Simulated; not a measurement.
# What KMgCO3F (built on the sites of a database entry of KCdCO3F) distorts into, part 2 of 2

Aim: this structure of KMgCO3F (built on the sites of a database entry of KCdCO3F) is to be tested for unstable modes, and one is followed downhill.

DFT PBEsol, scalar-relativistic, plane waves, norm-conserving pseudopotentials.

So far. Step 4 (The mode frozen in, largest atomic shift 0.32 Å): The run ends at a pressure of -4.11 GPa, with forces up to 2.2 eV/Å. Step 5 (Energy along the mode, all amplitudes (two of the runs …): The lowest of the steps tried is at 0.32 Å, 47.7 meV/atom below the parent; the bottom of the well need not coincide with a step.

The structure was built from a prototype and need not be the compound's stable phase.

## 6. Relaxing from the distorted cell

Starting from the lowest point found, all atoms and the cell are let go, so that strain and other modes of the same symmetry can join in.

Contents of input.yaml:

```yaml
crystal:
  lattice:
    - [-2.4924166452, -4.3169978922, 0.0]
    - [-4.9848381654, -2.8145e-06, 0.0]
    - [0.0, 0.0, -8.0527968267]
  atoms:
    - { symbol: K, position: [0.0, 0.0, 0.0] }
    - { symbol: K, position: [0.0, 0.0, 0.5] }
    - { symbol: Mg, position: [0.6666666667, 0.6666666667, 0.25] }
    - { symbol: Mg, position: [0.6666666667, 0.6666666667, 0.75] }
    - { symbol: C, position: [0.3333333333, 0.3333333333, 0.25] }
    - { symbol: C, position: [0.3333333333, 0.3333333333, 0.75] }
    - { symbol: O, position: [0.6302391954, 0.2490750641, 0.25] }
    - { symbol: O, position: [0.6302391954, 0.1206857405, 0.75] }
    - { symbol: O, position: [0.1206857405, 0.6302391954, 0.25] }
    - { symbol: O, position: [0.2490750641, 0.6302391954, 0.75] }
    - { symbol: O, position: [0.2490750641, 0.1206857405, 0.25] }
    - { symbol: O, position: [0.1206857405, 0.2490750641, 0.75] }
    - { symbol: F, position: [0.6666666667, 0.6666666667, 0.0] }
    - { symbol: F, position: [0.6666666667, 0.6666666667, 0.5] }
kpoints:
  mp_grid: { grid: [6, 6, 4] }
hamiltonian:
  xc: pbesol
  pseudopotentials: { kind: nc }
scf:
  occupations: { method: fixed }
output:
  forces: true
  stress: true
  eigenvalues: true
  write_density: true
  write_potential: true
  elf: true
  volumetric_format: npy
relax:
  adjacent_minimum: "off"
  f_tol: 0.002
  max_steps: 120
  cell: { stress_tol: 0.03 }
```

Started as:

```bash
$ dft run input.yaml --threads 8 --pin off --max-ram 14336MiB --backend cpu --events-out ev --progress --plain --runs-dir out
```

Numbers of over 12 decimals in the logs are rounded to 6 here.

What it wrote:

```text
[...]
Crystal: 14 atoms, lattice volume = 173.292 Å³
Basis set: ecut = 1142.878222 eV, 15267 PW (Γ), exchange–correlation on 120×120×180 points (8 copies of the dense FFT grid, shifted against one another)
Bands: 62, of which v1, the nominal top of the filled ones, is band 48 counted from 1 (47 counted from 0)
Symmetry: 12 space group operations
[...]
k-points: 21 of 144 (time reversal used)
[...]
SCF iter   1: F=—  HF=-9238.459220 eV  |F-HF|=—  |Δ(HF+E_count)|=         —  Δρ=1.38e-1  dr2=2.92e1  ethr=3.10e-3  ⟨swp⟩=7.4  Hψ=5628  notcnv=0  defer=244
[...]
SCF iter  10: F=-9228.492601 eV  HF=-9228.492601 eV  |F-HF|=1.44e-9  |Δ(HF+E_count)|=   3.01e-7  Δρ=2.81e-6  dr2=1.01e-8  ethr=1.04e-10  ⟨swp⟩=28.2  Hψ=16578  notcnv=0
SCF 1 converged in 10 iterations: F = -9228.492601 eV  dr2 = 1.01e-8
relax step   1: F+E_penalty+E_count = -9228.49260067 eV  Δ(F+E_penalty+E_count) = +0.000e0 eV  max|allowed force component| = 2.236e0 eV/Å  Δτ_max = 0.0000 Å  P = -4.106 GPa  Ω = 173.292 Å³  (10 SCF iters, dr2 threshold 1.00e-7 eV, accepted)
Crystal: 14 atoms, lattice volume = 179.697 Å³
Basis set: ecut = 1142.878222 eV, 15669 PW (Γ), exchange–correlation on 120×120×180 points (8 copies of the dense FFT grid, shifted against one another)
[...]
iter 1 solved again at ethr=2.03e-4 eV; its pass at ethr=3.10e-3 eV (dr2=1.94e-1 eV) is discarded
[...]
SCF iter   7: F=-9228.965676 eV  HF=-9228.965676 eV  |F-HF|=4.99e-7  |Δ(HF+E_count)|=   5.63e-7  Δρ=2.65e-5  dr2=7.60e-7  ethr=1.46e-9  ⟨swp⟩=26.8  Hψ=16592  notcnv=0
SCF 2 converged in 7 iterations: F = -9228.965676 eV  dr2 = 7.60e-7
relax step   2: F+E_penalty+E_count = -9228.96567554 eV  Δ(F+E_penalty+E_count) = -4.731e-1 eV  max|allowed force component| = 7.999e-1 eV/Å  Δτ_max = 0.1002 Å  P = -3.010 GPa  Ω = 179.697 Å³  energy of the carried Pulay correction = -1.797e-3 eV  (7 SCF iters, dr2 threshold 1.40e-6 eV, accepted)
Crystal: 14 atoms, lattice volume = 173.856 Å³
Basis set: ecut = 1142.878222 eV, 15243 PW (Γ), exchange–correlation on 120×120×180 points (8 copies of the dense FFT grid, shifted against one another)
[...]
SCF iter   7: F=-9229.180947 eV  HF=-9229.180946 eV  |F-HF|=1.23e-6  |Δ(HF+E_count)|=   3.09e-6  Δρ=3.53e-5  dr2=1.28e-6  ethr=1.46e-9  ⟨swp⟩=27.8  Hψ=18560  notcnv=0
SCF 3 converged in 7 iterations: F = -9229.180947 eV  dr2 = 1.28e-6
relax step   3: F+E_penalty+E_count = -9229.18094738 eV  Δ(F+E_penalty+E_count) = -2.153e-1 eV  max|allowed force component| = 6.225e-1 eV/Å  Δτ_max = 0.1490 Å  P = +1.766 GPa  Ω = 173.856 Å³  energy of the carried Pulay correction = -1.608e-4 eV  (7 SCF iters, dr2 threshold 1.40e-6 eV, accepted)
[... from here on, the SCF cycles and remarks between the steps are left out ...]
relax step   4: F+E_penalty+E_count = -9229.25786776 eV  Δ(F+E_penalty+E_count) = -7.692e-2 eV  max|allowed force component| = 1.342e-1 eV/Å  Δτ_max = 0.0262 Å  P = -0.385 GPa  Ω = 179.923 Å³  energy of the carried Pulay correction = -1.860e-3 eV  (7 SCF iters, dr2 threshold 1.40e-6 eV, accepted)
relax step   5: F+E_penalty+E_count = -9229.26673293 eV  Δ(F+E_penalty+E_count) = -8.865e-3 eV  max|allowed force component| = 8.473e-3 eV/Å  Δτ_max = 0.0277 Å  P = -0.026 GPa  Ω = 180.700 Å³  energy of the carried Pulay correction = -2.073e-3 eV  (6 SCF iters, dr2 threshold 1.13e-6 eV, accepted)
relax step   6: F+E_penalty+E_count = -9229.26712253 eV  Δ(F+E_penalty+E_count) = -3.896e-4 eV  max|allowed force component| = 4.197e-3 eV/Å  Δτ_max = 0.0048 Å  P = -0.040 GPa  Ω = 180.905 Å³  energy of the carried Pulay correction = -2.129e-3 eV  (5 SCF iters, dr2 threshold 1.27e-7 eV, accepted)
relax step   7: F+E_penalty+E_count = -9229.26737860 eV  Δ(F+E_penalty+E_count) = -2.561e-4 eV  max|allowed force component| = 6.831e-3 eV/Å  Δτ_max = 0.0013 Å  P = +0.016 GPa  Ω = 180.755 Å³  energy of the carried Pulay correction = -2.088e-3 eV  (5 SCF iters, dr2 threshold 7.95e-8 eV, accepted)
relax step   8: F+E_penalty+E_count = -9229.26737870 eV  Δ(F+E_penalty+E_count) = -9.393e-8 eV  max|allowed force component| = 8.619e-4 eV/Å  Δτ_max = 0.0001 Å  P = -0.002 GPa  Ω = 180.763 Å³  energy of the carried Pulay correction = -2.090e-3 eV  (4 SCF iters, dr2 threshold 2.92e-9 eV, accepted)
relax step   9: F+E_penalty+E_count = -9229.27191236 eV  Δ(F+E_penalty+E_count) = -4.534e-3 eV  max|allowed force component| = 3.358e-4 eV/Å  Δτ_max = 0.0000 Å  P = +0.073 GPa  Ω = 180.763 Å³  stress off target by 9.99e-2 GPa  SCF on the basis re-selected at this cell (its energy is not comparable with the rows above)  (5 SCF iters)
relax step  10: F+E_penalty+E_count = -9229.27194765 eV  Δ(F+E_penalty+E_count) = -3.529e-5 eV  max|allowed force component| = 1.943e-3 eV/Å  Δτ_max = 0.0021 Å  P = +0.010 GPa  Ω = 180.980 Å³  energy of the carried Pulay correction = -6.243e-5 eV  (5 SCF iters, dr2 threshold 2.49e-8 eV, accepted)
[...]
SCF iter   1: F=—  HF=-9229.272472 eV  |F-HF|=—  |Δ(HF+E_count)|=         —  Δρ=5.78e-6  dr2=3.10e-8  ethr=6.01e-7  ⟨swp⟩=5.1  Hψ=9465  notcnv=0  defer=251
eigensolver tolerance schedule: the retry pair's looser diagonalisation over-reported the residual by 18625.25 of it (diagonalisation noise at an unbounded share of the residual, at the tolerance the schedule requests for it); recorded, not acted on — ethr = c·dr2/N_el stays at c = 1.0e-1
[...]
SCF iter   2: F=—  HF=-9229.272004 eV  |F-HF|=—  |Δ(HF+E_count)|=   4.68e-4  Δρ=3.55e-6  dr2=1.31e-8  ethr=3.23e-11  ⟨swp⟩=5.0  Hψ=4072  notcnv=0  defer=251
[...]
SCF iter   7: F=-9229.272004 eV  HF=-9229.272004 eV  |F-HF|=3.64e-12  |Δ(HF+E_count)|=  1.09e-11  Δρ=7.33e-8  dr2=2.63e-12  ethr=1.00e-12  ⟨swp⟩=23.9  Hψ=12848  notcnv=0
SCF 11 converged in 7 iterations: F = -9229.272004 eV  dr2 = 2.63e-12
relax step  11: F+E_penalty+E_count = -9229.27200447 eV  Δ(F+E_penalty+E_count) = -5.683e-5 eV  max|allowed force component| = 1.984e-3 eV/Å  Δτ_max = 0.0000 Å  P = +0.010 GPa  Ω = 180.980 Å³  stress off target by 1.06e-2 GPa  SCF on the basis re-selected at this cell (its energy is not comparable with the rows above)  (7 SCF iters)
[...]
SCF converged after 7 iterations
Free energy (F): -9229.272004 eV
[...]
Internal energy: -9229.272004 eV  (E = F + TS)
E sigma→0 (E₀):  -9229.272004 eV
Fermi energy:    3.547448 eV
[...]
--- Forces (eV/Å), atoms counted from 1 ---
  atom   1  K     -0.00000000     0.00000000     0.00000000
  atom   2  K     -0.00000000     0.00000000     0.00000000
  atom   3  Mg    -0.00000000     0.00000000     0.00000000
  atom   4  Mg    -0.00000000     0.00000000     0.00000000
  atom   5  C      0.00000000     0.00000000     0.00000000
  atom   6  C     -0.00000000    -0.00000000     0.00000000
  atom   7  O      0.00094360     0.00174615    -0.00000000
  atom   8  O     -0.00094360     0.00174615    -0.00000000
  atom   9  O      0.00104041    -0.00169025    -0.00000000
  atom  10  O      0.00198401    -0.00005590    -0.00000000
  atom  11  O     -0.00198401    -0.00005590     0.00000000
  atom  12  O     -0.00104041    -0.00169026     0.00000000
  atom  13  F     -0.00000000     0.00000000     0.00000000
  atom  14  F     -0.00000000     0.00000000     0.00000000
  max |Σ_I F_I| component: 2.20e-16 eV/Å
--- Stress (GPa, compression-positive) ---
        0.010564      -0.000000      -0.000000
       -0.000000       0.010564      -0.000000
       -0.000000      -0.000000       0.008657
  P = ⅓ Tr σ = 0.0099 GPa (0.099 kbar)
--- Band table (eV; the first three rows and the last of 21) ---
  k-point 0: bands = [... 44 lower, 2.5554, 2.5554, 2.9239, 3.3141, 8.6163, 9.1989, 9.8413, 11.5102, ... 10 higher]
  k-point 1: bands = [... 44 lower, 2.5401, 2.5401, 2.9873, 3.2622, 8.8460, 9.2425, 9.7826, 10.7042, ... 10 higher]
  k-point 2: bands = [... 44 lower, 2.4911, 2.4911, 3.1303, 3.1303, 9.2527, 9.2527, 9.8926, 9.8926, ... 10 higher]
  k-point 20: bands = [... 44 lower, 2.4989, 2.4989, 3.4878, 3.4878, 9.5795, 9.5795, 11.2884, 11.2884, ... 10 higher]
--- Relaxed structure (9 steps of the walk, 9 accepted, 2 SCFs on fresh bases) ---
  F+E_penalty+E_count = -9229.27200447 eV   max|allowed force component| = 1.984e-3 eV/Å   (the final SCF, on the basis selected at the relaxed cell)
  cell:  # Å, volume = 180.9795 Å³
    - [-2.559994, -4.434046, 7.869442285688782e-19]
    - [-5.119994, -2.890852824621554e-6, 1.5738899963253871e-18]
    - [2.5425532279093666e-18, 0, -7.971867]
  atoms:
    - { symbol: K, position: [-6.15469284595813e-18, -3.8218297470075945e-18, 0] }
    - { symbol: K, position: [-6.154692845958126e-18, -3.8218297470075976e-18, 0.5] }
    - { symbol: Mg, position: [0.666667, 0.666667, 0.25] }
    - { symbol: Mg, position: [0.666667, 0.666667, 0.75] }
    - { symbol: C, position: [0.333333, 0.333333, 0.25] }
    - { symbol: C, position: [0.333333, 0.333333, 0.75] }
    - { symbol: O, position: [0.595109, 0.311874, 0.25] }
    - { symbol: O, position: [0.595109, 0.093017, 0.75] }
    - { symbol: O, position: [0.093017, 0.595109, 0.25] }
    - { symbol: O, position: [0.311874, 0.595109, 0.75] }
    - { symbol: O, position: [0.311874, 0.093017, 0.25] }
    - { symbol: O, position: [0.093017, 0.311874, 0.75] }
    - { symbol: F, position: [0.666667, 0.666667, 0] }
    - { symbol: F, position: [0.666667, 0.666667, 0.5] }
```

It took 2.3 min on 8 threads of Arm Neoverse V2, shared host; peak memory 2.5 GiB; 18 min of CPU time.

Relaxation path:

```
step  energy less that of the first step (eV)  largest force component (eV/Å)  pressure (GPa)  volume (Å³)
   1                                   0.0000                          2.2363           -4.11       173.29
   2                                  -0.4731                          0.7999           -3.01       179.70
   3                                  -0.6883                          0.6225            1.77       173.86
   4                                  -0.7653                          0.1342           -0.38       179.92
   5                                  -0.7741                          0.0085           -0.03       180.70
   6                                  -0.7745                          0.0042           -0.04       180.91
   7                                  -0.7748                          0.0068            0.02       180.76
   8                                  -0.7748                          0.0009            0.00       180.76
  9*                                  -0.7793                          0.0003            0.07       180.76
  10                                  -0.7793                          0.0019            0.01       180.98
 11*                                  -0.7794                          0.0020            0.01       180.98
```

Relaxation steps marked * repeat the geometry before them on a plane-wave basis chosen anew for their cell, so energy and pressure can jump there.

The run keeps the 12 symmetry operations that it works with, so distortions that break them were not tested.

```
conventional cell, symmetrised  before  after  change
                         a (Å)   4.985  5.120  +2.7 %
                         b (Å)   4.985  5.120  +2.7 %
                         c (Å)   8.053  7.972  -1.0 %
              volume (Å³/atom)   12.38  12.93  +4.4 %
```

The atoms that moved most (Å, as changes of fractional coordinates times the final cell):

```
atom      dx      dy     dz  length
 O12  -0.251   0.123  0.000   0.279
  O8   0.232   0.156  0.000   0.279
 O10   0.019  -0.278  0.000   0.279
 O11  -0.019  -0.278  0.000   0.279
  O7  -0.232   0.156  0.000   0.279
  O9   0.251   0.123  0.000   0.279
```

The relaxed structure:

```xyz
14
Lattice="-2.5600 -4.4340 0.0000 -5.1200 0.0000 0.0000 0.0000 0.0000 -7.9719" Properties=species:S:1:pos:R:3 pbc="T T T"
K     0.0000    0.0000    0.0000
K     0.0000    0.0000   -3.9859
Mg   -5.1200   -2.9560   -1.9930
Mg   -5.1200   -2.9560   -5.9789
C    -2.5600   -1.4780   -1.9930
C    -2.5600   -1.4780   -5.9789
O    -3.1203   -2.6387   -1.9930
O    -1.9997   -2.6387   -5.9789
O    -3.2851   -0.4124   -1.9930
O    -3.8453   -1.3829   -5.9789
O    -1.2746   -1.3829   -1.9930
O    -1.8349   -0.4124   -5.9789
F    -5.1200   -2.9560    0.0000
F    -5.1200   -2.9560   -3.9859
```

Numbers from this step:

* pressure: 0.009929 GPa
* gap on the k-mesh: 5.069 eV
* volume per atom: 12.93 Å³

Electrostatic potential energy in the ab plane at fractional z = 0.250, with atoms of Mg and C and O within 0.2 Å of it. With pseudopotentials it is smooth inside the atoms' cores, unlike the true potential.

Ten even steps from '_' (-81 eV) to '@' (10 eV), each cell a mean:
```
@@@@@@@@@@%%%%@@@@@@@@@@@@@@
@@@@@@@@@@@@@@%%%%@@@@@@@@@@
@@@@@@@@@@@@%%##**##%%@@@@@@
%%%%@@@@@@@@@@##::..++%%@@@@
==--##@@@@@@@@%%--__..##@@%%
==__--%%@@@@@@@@##--::**%%@@
%%==--##%%@@@@@@@@%%####%%@@
@@%%##**++##%%##%%@@@@%%@@@@
@@@@%%++..--**--::##@@@@@@@@
@@@@@@**::..++==__--%%@@@@@@
@@@@@@##++==**##++==%%@@@@@@
@@@@%%==::**%%@@@@%%@@@@@@@@
@@@@@@++__::%%@@@@@@@@@@@@@@
@@@@@@%%====##@@@@@@@@@@@@@@
```
Columns run along a (5.1 Å; values clipped at the 3rd and 97th percentile), rows up along b (5.1 Å). Atoms in or near the plane, at fractional coordinates: Mg at (0.67, 0.67), C at (0.33, 0.33), O at (0.60, 0.31), O at (0.09, 0.60), O at (0.31, 0.09).

ELF in the ab plane at fractional z = 0.250, with atoms of Mg and C and O within 0.2 Å of it. It is the smooth field of the valence electrons, not physical close to the nuclei.

Values, 14 rows by 14 columns, each cell a mean:
```
0.02 0.02 0.15 0.50 0.74 0.84 0.87 0.73 0.31 0.06 0.03 0.02 0.02 0.02
0.27 0.15 0.04 0.09 0.33 0.56 0.50 0.21 0.08 0.03 0.02 0.04 0.12 0.23
0.72 0.66 0.37 0.08 0.05 0.11 0.07 0.14 0.44 0.37 0.09 0.10 0.42 0.62
0.83 0.87 0.79 0.40 0.06 0.02 0.02 0.36 0.82 0.75 0.54 0.12 0.54 0.79
0.71 0.64 0.85 0.65 0.17 0.05 0.05 0.18 0.75 0.47 0.74 0.31 0.41 0.86
0.76 0.17 0.58 0.70 0.25 0.09 0.28 0.18 0.31 0.73 0.83 0.46 0.20 0.83
0.84 0.68 0.65 0.74 0.37 0.18 0.51 0.74 0.39 0.16 0.34 0.21 0.08 0.62
0.46 0.59 0.74 0.81 0.53 0.43 0.65 0.84 0.88 0.64 0.19 0.03 0.03 0.21
0.08 0.15 0.35 0.46 0.14 0.35 0.80 0.66 0.59 0.81 0.67 0.24 0.03 0.04
0.11 0.22 0.33 0.50 0.30 0.16 0.73 0.67 0.18 0.57 0.79 0.50 0.08 0.03
0.25 0.61 0.71 0.74 0.78 0.59 0.49 0.66 0.69 0.79 0.85 0.65 0.18 0.02
0.20 0.72 0.87 0.75 0.53 0.74 0.49 0.28 0.58 0.84 0.87 0.72 0.27 0.02
0.06 0.53 0.84 0.77 0.20 0.53 0.71 0.25 0.17 0.51 0.72 0.62 0.23 0.02
0.02 0.16 0.61 0.82 0.71 0.74 0.87 0.61 0.15 0.10 0.24 0.22 0.07 0.02
```
Columns run along a (5.1 Å), rows up along b (5.1 Å). Atoms in or near the plane, at fractional coordinates: Mg at (0.67, 0.67), C at (0.33, 0.33), O at (0.60, 0.31), O at (0.09, 0.60), O at (0.31, 0.09).

Valence density in the ab plane at fractional z = 0.250, with atoms of Mg and C and O within 0.2 Å of it. It is the smooth field of the valence electrons, not physical close to the nuclei.

Ten steps, logarithmic in the rise over the least value, from '0' (0 e/Å³) to '9' (20 e/Å³), each cell a mean:
```
00013442100000
00001122100000
21000012541012
54210003896123
67520002899424
66641011488523
46653222223212
23554345431000
01344457752000
01244456674100
01355545665200
01467632343200
01366742111100
00146752000000
```
Columns run along a (5.1 Å), rows up along b (5.1 Å). Atoms in or near the plane, at fractional coordinates: Mg at (0.67, 0.67), C at (0.33, 0.33), O at (0.60, 0.31), O at (0.09, 0.60), O at (0.31, 0.09).

The distorted start has space group P-6c2; the relaxation ends in P-6c2.

## 7. Results

| Quantity | Value |
| --- | --- |
| unstable mode of the parent | q = (0, 0, -0.5), 268i cm⁻¹ |
| depth at the lowest point sampled | 47.7 meV/atom |
| largest atomic shift at that point | 0.32 Å |
| space group reached (within 0.01 Å) | P-6c2 |
| energy gained over the parent (first relaxation, on the mesh of the frozen mode) | 103 meV/atom |
| volume per atom, phase reached | 12.9 Å³ |
| gap on the k-mesh, phase reached | 5.07 eV |

What this shows: Along this mode the structure falls into P-6c2, 103 meV/atom below the parent. At the parent's cell the well is 47.69 meV/atom deep on the steps tried, with its lowest point at a shift of 0.32 Å. Relaxing atoms and cell changes the gain by +55.67 meV/atom against the lowest step (energies at zero smearing). The modes of the phase reached were not computed on this path. Of the 2 patterns followed to their end from this parent, this one reaches the lowest energy. Another end point lies within 1 meV/atom; how such a difference moves with mesh and cutoff was not tested. Each path keeps the symmetry of its pattern, so a lower phase may lie along a pattern not tried. The q mesh is too sparse to interpolate, so only the solved wavevectors are given. The program warns that the interpolation holds no quadrupole term, so branches close to Γ can be off in this crystal. The starting cell was built on a prototype and not taken from a measurement, so the phase need not exist.

[Logs are printed without paths, hosts, clocks, repeated set-up lines and the standing remarks that a program may print on its own settings, such as how far it seeks lower states.]

[Hosts, paths, dates, database ids (printed as entryN), source tags and the programs' standing remarks are cut or masked in the printed files.]
